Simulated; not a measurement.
# Amorphous SiCO: valence band and core levels, part 2 of 6

Aim: make a small model of amorphous SiCO and see how disorder spreads its core levels and valence spectrum.

DFT, PBEsol, plane-wave PAW, default files, scalar-relativistic.

So far. Step 2 (Dynamics at 3500 K): Beyond half the shortest lattice vector, 3.8 Å, g(r) counts periodic images.

### 3. Dynamics at 1925 K

A short run with the thermostat set to 1925 K, starting from rest and too brief to equilibrate, lets it settle further; the cutoff and mesh are cut down, since only a plausible structure is wanted.

Contents of input.yaml:

```yaml
crystal:
  lattice:
    - [7.5090830355, 0.0, 0.0]
    - [0.0, 7.5090830355, 0.0]
    - [0.0, 0.0, 7.5090830355]
  atoms:
    - { symbol: Si, position: [0.9818749048, 0.7332105453, 1.1101880935] }
    - { symbol: Si, position: [0.2233099436, 0.5178240301, 0.3302930083] }
    - { symbol: Si, position: [0.8457731265, 0.2318525699, 0.7805783103] }
    - { symbol: Si, position: [0.5814902798, 1.0977677763, 0.3705185218] }
    - { symbol: Si, position: [0.3101024823, 0.9052046204, 0.8566056807] }
    - { symbol: Si, position: [0.4709743777, 0.7258142295, 0.50022939] }
    - { symbol: Si, position: [0.6534084223, 0.4750076888, 0.3631848391] }
    - { symbol: Si, position: [0.1948052842, 0.3105118263, 1.0024025715] }
    - { symbol: Si, position: [0.0318159652, 1.0287646508, 0.3879511131] }
    - { symbol: Si, position: [0.8670063409, 0.1223653873, 0.139642245] }
    - { symbol: O, position: [0.4115384876, 0.927700684, 0.3684220738] }
    - { symbol: O, position: [0.3752082942, 0.4773181609, 0.8058948968] }
    - { symbol: O, position: [0.0033457196, 0.3037572842, 1.1490023806] }
    - { symbol: O, position: [0.7646207493, 0.1183390324, -0.0472495304] }
    - { symbol: O, position: [1.0639566087, 0.6636353856, 0.295633117] }
    - { symbol: O, position: [0.4240900922, 0.1379138608, 0.5882699885] }
    - { symbol: O, position: [0.6626877726, 0.6823976248, 0.3975092204] }
    - { symbol: O, position: [0.7387085234, -0.0300478903, 0.2527911492] }
    - { symbol: O, position: [0.1430586179, 0.3541322328, 0.4452280012] }
    - { symbol: O, position: [0.413753819, 0.7150034244, 0.9344811362] }
    - { symbol: C, position: [0.8032899083, 0.3182670654, 0.3747744849] }
    - { symbol: C, position: [0.3416312726, 0.3451623108, 0.1651313448] }
    - { symbol: C, position: [0.4291541762, 0.6318032208, 0.7761399779] }
    - { symbol: C, position: [0.2107667313, 1.0365446791, 1.0198946374] }
    - { symbol: C, position: [0.0781980702, 1.0056811737, 0.1589925885] }
    - { symbol: C, position: [0.9690372719, 0.2558501307, 0.4411740011] }
    - { symbol: C, position: [0.7734883545, 1.0535659061, 0.607523132] }
    - { symbol: C, position: [0.4623892416, 1.0548945489, 0.7295077865] }
    - { symbol: C, position: [0.659987615, 1.0463160552, 0.7363309593] }
    - { symbol: C, position: [0.4978050286, 0.3754997099, 0.2427833783] }
kpoints:
  mp_grid: { grid: [1, 1, 1] }
scf:
  occupations: { method: fermi_dirac, width: 0.1 }
  n_extra_bands: 21
hamiltonian:
  xc: pbesol
  pseudopotentials: { kind: paw }
output:
  forces: true
basis:
  ecutwfc: 320
md:
  timestep: 1.5
  n_steps: 120
  ensemble: nvt_langevin
  temperature: 1925
  seed: 0
```

On the command line:

```console
dft run input.yaml --threads 8 --pin off --max-ram 40960MiB --backend cuda --events-out ev --progress --plain --runs-dir out
```

Numbers of over 12 decimals in the logs are rounded to 6 here.

The program printed:

```text
[...]
Crystal: 30 atoms, lattice volume = 423.410 Å³
Basis set: ecut = 320 eV, 5449 PW (Γ), exchange–correlation on 90×90×90 points (8 copies of the dense FFT grid, shifted against one another)
Bands: 91, of which v1, the nominal top of the filled ones, is band 70 counted from 1 (69 counted from 0)
Symmetry: 1 space group operations
k-points: 1
[...]
SCF iter   1: F=—  HF=-14262.838332 eV  |F-HF|=—  |Δ(HF+E_count)|=         —  Δρ=2.04e-2  dr2=1.76e0  ethr=1.77e-3  ⟨swp⟩=7.0  Hψ=429  notcnv=0  defer=4
[...]
SCF iter   2: F=—  HF=-14263.159090 eV  |F-HF|=—  |Δ(HF+E_count)|=   3.21e-1  Δρ=2.58e-2  dr2=3.09e0  ethr=1.25e-3  ⟨swp⟩=3.0  Hψ=208  notcnv=0  defer=3
[...]
SCF iter  11: F=-14262.435634 eV  HF=-14262.435634 eV  |F-HF|=4.46e-9  |Δ(HF+E_count)|=   1.84e-8  Δρ=2.02e-6  dr2=1.69e-8  ethr=2.14e-11  ⟨swp⟩=5.0  Hψ=326  notcnv=0
SCF 1 converged in 11 iterations: F = -14262.435634 eV  dr2 = 1.69e-8
[...]
md step     0: t =     0.00 fs  T =     0.0 K  F+E_penalty+E_count = -14262.43563425 eV  E_kin = 0.000000 eV  (11 SCF iters)
[...]
md step     2: t =     3.00 fs  T =   339.8 K  F+E_penalty+E_count = -14263.21866723 eV  E_kin = 1.317523 eV  (9 SCF iters)
[...]
md step     4: t =     6.00 fs  T =   793.5 K  F+E_penalty+E_count = -14264.73543386 eV  E_kin = 3.076845 eV  (10 SCF iters)
[... from here on, the SCF cycles and remarks between the steps are left out ...]
md step     6: t =     9.00 fs  T =  1343.0 K  F+E_penalty+E_count = -14266.33616388 eV  E_kin = 5.207788 eV  (8 SCF iters)
md step     8: t =    12.00 fs  T =  1749.9 K  F+E_penalty+E_count = -14267.84083519 eV  E_kin = 6.785599 eV  (8 SCF iters)
md step    10: t =    15.00 fs  T =  1882.1 K  F+E_penalty+E_count = -14268.03457280 eV  E_kin = 7.298404 eV  (10 SCF iters)
md step    12: t =    18.00 fs  T =  1845.8 K  F+E_penalty+E_count = -14267.87511252 eV  E_kin = 7.157711 eV  (8 SCF iters)
md step    14: t =    21.00 fs  T =  1839.8 K  F+E_penalty+E_count = -14268.04904086 eV  E_kin = 7.134189 eV  (8 SCF iters)
md step    16: t =    24.00 fs  T =  1871.0 K  F+E_penalty+E_count = -14267.71563657 eV  E_kin = 7.255214 eV  (8 SCF iters)
md step    18: t =    27.00 fs  T =  1898.3 K  F+E_penalty+E_count = -14267.43474158 eV  E_kin = 7.361042 eV  (8 SCF iters)
md step    20: t =    30.00 fs  T =  1768.3 K  F+E_penalty+E_count = -14267.27203372 eV  E_kin = 6.856995 eV  (10 SCF iters)
md step    22: t =    33.00 fs  T =  1795.9 K  F+E_penalty+E_count = -14266.97152651 eV  E_kin = 6.964243 eV  (8 SCF iters)
md step    24: t =    36.00 fs  T =  1574.1 K  F+E_penalty+E_count = -14266.68190467 eV  E_kin = 6.104224 eV  (8 SCF iters)
md step    26: t =    39.00 fs  T =  1594.9 K  F+E_penalty+E_count = -14266.76500674 eV  E_kin = 6.184679 eV  (8 SCF iters)
md step    28: t =    42.00 fs  T =  1627.4 K  F+E_penalty+E_count = -14267.17346070 eV  E_kin = 6.310740 eV  (7 SCF iters)
md step    30: t =    45.00 fs  T =  1572.6 K  F+E_penalty+E_count = -14267.44661588 eV  E_kin = 6.098127 eV  (9 SCF iters)
md step    31: t =    46.50 fs  T =  1681.7 K  F+E_penalty+E_count = -14267.54995298 eV  E_kin = 6.521283 eV  (7 SCF iters)
md step    32: t =    48.00 fs  T =  1806.7 K  F+E_penalty+E_count = -14267.63636129 eV  E_kin = 7.006213 eV  (7 SCF iters)
md step    33: t =    49.50 fs  T =  1776.7 K  F+E_penalty+E_count = -14267.68642878 eV  E_kin = 6.889683 eV  (7 SCF iters)
md step    34: t =    51.00 fs  T =  1673.1 K  F+E_penalty+E_count = -14267.65530490 eV  E_kin = 6.487897 eV  (7 SCF iters)
md step    35: t =    52.50 fs  T =  1557.1 K  F+E_penalty+E_count = -14267.53786785 eV  E_kin = 6.038078 eV  (7 SCF iters)
md step    36: t =    54.00 fs  T =  1619.5 K  F+E_penalty+E_count = -14267.42691527 eV  E_kin = 6.280162 eV  (8 SCF iters)
md step    37: t =    55.50 fs  T =  1589.3 K  F+E_penalty+E_count = -14267.36718502 eV  E_kin = 6.162967 eV  (8 SCF iters)
md step    38: t =    57.00 fs  T =  1680.7 K  F+E_penalty+E_count = -14267.30476665 eV  E_kin = 6.517350 eV  (8 SCF iters)
md step    39: t =    58.50 fs  T =  1698.8 K  F+E_penalty+E_count = -14267.22401175 eV  E_kin = 6.587642 eV  (8 SCF iters)
md step    40: t =    60.00 fs  T =  1905.8 K  F+E_penalty+E_count = -14267.13534693 eV  E_kin = 7.390128 eV  (9 SCF iters)
md step    41: t =    61.50 fs  T =  2011.9 K  F+E_penalty+E_count = -14266.96923611 eV  E_kin = 7.801829 eV  (7 SCF iters)
md step    42: t =    63.00 fs  T =  1938.1 K  F+E_penalty+E_count = -14266.69769630 eV  E_kin = 7.515562 eV  (7 SCF iters)
md step    43: t =    64.50 fs  T =  1870.4 K  F+E_penalty+E_count = -14266.38781386 eV  E_kin = 7.253004 eV  (7 SCF iters)
md step    44: t =    66.00 fs  T =  1724.6 K  F+E_penalty+E_count = -14266.09031901 eV  E_kin = 6.687588 eV  (8 SCF iters)
md step    45: t =    67.50 fs  T =  1577.8 K  F+E_penalty+E_count = -14265.93271711 eV  E_kin = 6.118556 eV  (8 SCF iters)
md step    46: t =    69.00 fs  T =  1583.8 K  F+E_penalty+E_count = -14265.94449109 eV  E_kin = 6.141631 eV  (8 SCF iters)
md step    47: t =    70.50 fs  T =  1741.9 K  F+E_penalty+E_count = -14266.02776383 eV  E_kin = 6.754720 eV  (8 SCF iters)
md step    48: t =    72.00 fs  T =  1699.0 K  F+E_penalty+E_count = -14266.10642842 eV  E_kin = 6.588370 eV  (7 SCF iters)
md step    49: t =    73.50 fs  T =  1860.6 K  F+E_penalty+E_count = -14266.18965507 eV  E_kin = 7.215117 eV  (8 SCF iters)
md step    50: t =    75.00 fs  T =  1840.8 K  F+E_penalty+E_count = -14266.23593005 eV  E_kin = 7.138148 eV  (9 SCF iters)
md step    51: t =    76.50 fs  T =  1937.1 K  F+E_penalty+E_count = -14266.24420990 eV  E_kin = 7.511611 eV  (7 SCF iters)
md step    52: t =    78.00 fs  T =  1875.9 K  F+E_penalty+E_count = -14266.23176155 eV  E_kin = 7.274508 eV  (7 SCF iters)
[...]
SCF iter   1: F=—  HF=-14266.302546 eV  |F-HF|=—  |Δ(HF+E_count)|=         —  Δρ=1.12e-3  dr2=4.93e-3  ethr=1.74e-5  ⟨swp⟩=5.0  Hψ=293  notcnv=0  defer=4
[...]
SCF iter   8: F=-14266.301649 eV  HF=-14266.301649 eV  |F-HF|=1.05e-8  |Δ(HF+E_count)|=   1.13e-8  Δρ=1.55e-6  dr2=1.43e-8  ethr=2.14e-11  ⟨swp⟩=4.0  Hψ=296  notcnv=0
SCF 54 converged in 8 iterations: F = -14266.301649 eV  dr2 = 1.43e-8
md step    53: t =    79.50 fs  T =  1878.3 K  F+E_penalty+E_count = -14266.30164911 eV  E_kin = 7.283606 eV  (8 SCF iters)
[...]
SCF iter   1: F=—  HF=-14266.574761 eV  |F-HF|=—  |Δ(HF+E_count)|=         —  Δρ=1.31e-3  dr2=7.00e-3  ethr=3.52e-5  ⟨swp⟩=5.0  Hψ=291  notcnv=0  defer=2
[...]
SCF iter   2: F=—  HF=-14266.573389 eV  |F-HF|=—  |Δ(HF+E_count)|=   1.37e-3  Δρ=6.07e-4  dr2=1.78e-3  ethr=5.00e-6  ⟨swp⟩=2.0  Hψ=165  notcnv=0  defer=2
[...]
SCF iter   5: F=—  HF=-14266.573037 eV  |F-HF|=—  |Δ(HF
```

The job ended after 20 s (1 × NVIDIA GB200 with 8 threads of Arm Neoverse V2, shared host; peak memory 1 GiB).

Rows from the run:

```
time (fs)  T (K)  potential (meV/atom)
      0.0      0                   0.0
     12.0   1750                -180.2
     24.0   1871                -176.0
     36.0   1574                -141.5
     48.0   1807                -173.4
     60.0   1906                -156.7
     72.0   1699                -122.4
     84.0   2229                -156.5
     96.0   2331                -165.4
    108.0   2137                -178.3
    120.0   1873                -184.1
    132.0   1854                -177.5
    144.0   1858                -227.8
    156.0   1875                -246.7
    168.0   2170                -280.0
    180.0   1996                -293.1
```

Mean square displacement at the end: Si 0.62 Å², O 0.63 Å², C 0.69 Å².

Positions (Å) and forces (eV/Å) at 180.0 fs:

```xyz
30
Lattice="7.509 0.000 0.000 0.000 7.509 0.000 0.000 0.000 7.509" Properties=species:S:1:pos:R:3:forces:R:3 pbc="T T T"
Si    7.781    6.471    8.051   -0.123   -3.041   -0.944
Si    2.053    4.510    2.106   -0.302   -2.287    2.032
Si    7.642    1.597    5.921   -2.885   -1.505    0.116
Si    4.354    8.379    2.209   -3.267   -1.476    0.282
Si    2.572    7.580    5.577   -2.184   -1.524    0.870
Si    3.479    5.901    3.179    0.504   -0.203    0.202
Si    5.271    3.464    2.415    1.129   -2.352   -0.739
Si    1.821    2.803    7.021    1.848   -0.197    2.661
Si    0.472    7.666    4.217    1.168    0.681   -1.477
Si    6.568    1.108    0.790    1.549    0.002    3.759
O     3.264    7.156    2.096   -0.451   -0.937   -0.565
O     2.816    3.372    5.891    1.767    2.614   -2.757
O     0.297    3.092    6.509    0.655    3.399    0.025
O     6.183    1.405   -0.696   -0.906    0.214   -1.754
O     8.229    5.173    1.508   -0.519    0.111   -0.390
O     4.349    1.130    3.787   -0.451   -0.780    2.782
O     4.804    4.922    2.526   -0.621    3.738    1.716
O     5.630    0.105    1.754    3.014   -1.252   -2.306
O     1.440    3.004    3.309   -2.807   -0.642   -2.289
O     2.689    5.623    6.121   -0.201    0.028   -0.684
C     6.747    2.471    2.090   -0.252    1.279    0.089
C     2.979    3.243    1.090   -2.897    0.331   -1.102
C     3.132    4.721    5.313   -1.035   -0.830    1.835
C     1.426    8.475    7.106    2.425   -0.635   -0.857
C     0.919    8.038    0.902   -0.574    2.232    0.722
C     7.909    2.171    2.770    3.269    0.644    0.635
C     6.552    6.943    5.096    1.331   -0.483   -0.401
C     4.064    7.239    4.528    1.330    1.429   -0.295
C     5.318    6.881    5.026   -0.670    0.042   -0.283
C     3.934    2.472    1.634    0.157    1.400   -0.883
```

From the last frames. Table of pair distribution g(r) by r; read off at these points:

```
r (Å)  Si–Si   Si–O   Si–C    O–O    O–C
 0.03      0      0      0      0      0
 0.23      0      0      0      0      0
 0.43      0      0      0      0      0
 0.62      0      0      0      0      0
 0.89      0      0      0      0      0
 1.08      0      0      0      0      0
 1.28      0      0      0      0   6.25
 1.48      0      0      0      0  0.880
 1.68      0   8.68  0.685      0      0
 1.87      0   1.10   5.12      0      0
 2.14  0.843      0   1.12      0  0.141
 2.27   2.49      0  0.249   1.25  0.249
 2.33  0.942      0  0.118   1.18  0.353
 2.53   2.40      0   1.10  0.801   1.30
 2.73  0.517   1.03  0.517   1.72   1.64
 2.92   1.80  0.750   1.57   1.95   2.02
 2.99   2.30  0.789  0.932  0.287   1.51
 3.12  0.921   1.12  0.724  0.395   1.84
 3.38   1.34   1.40   1.12  0.224   1.01
 3.58  0.200   1.35  1.000  1.000  0.500
 3.78  0.180   1.17  0.584  0.808  0.943
 3.98  0.892  0.974   1.22  0.730  0.690
 4.17  0.589  0.626   1.22   1.33  0.368
 4.37   1.07  0.806   1.01  0.470   1.01
 4.57   2.15   1.11  0.646  0.615  0.861
 4.63   1.08  0.747  0.568  0.777  0.777
 4.83  0.660   1.35   1.02   1.54  0.742
 5.03   1.57   1.78  0.837   1.12  0.863
 5.09   1.78   1.38  0.964   1.04   1.06
 5.22   1.74  0.987   1.27  0.564   1.20
```

Beyond half the shortest lattice vector, 3.8 Å, g(r) counts periodic images.

Numbers from this step:

```
free energy             : -14271.2273 eV
energy at zero smearing : -14271.1837 eV
smearing term TS        : 0.08715 eV
Fermi energy            : 5.010 eV
gap by band count       : 0.5656 eV
```

(Continued in part 3 of 6.)

[Logs are printed without paths, hosts, clocks, repeated set-up lines and the standing remarks that a program may print on its own settings, such as how far it seeks lower states.]

[Hosts, paths, dates, database ids (printed as entryN), source tags and the programs' standing remarks are cut or masked in the printed files.]

[Maps of the electrostatic potential energy from the program leave out the sawtooth potential of an applied field or a dipole correction, so their vacuum need not be flat; work functions include it.]
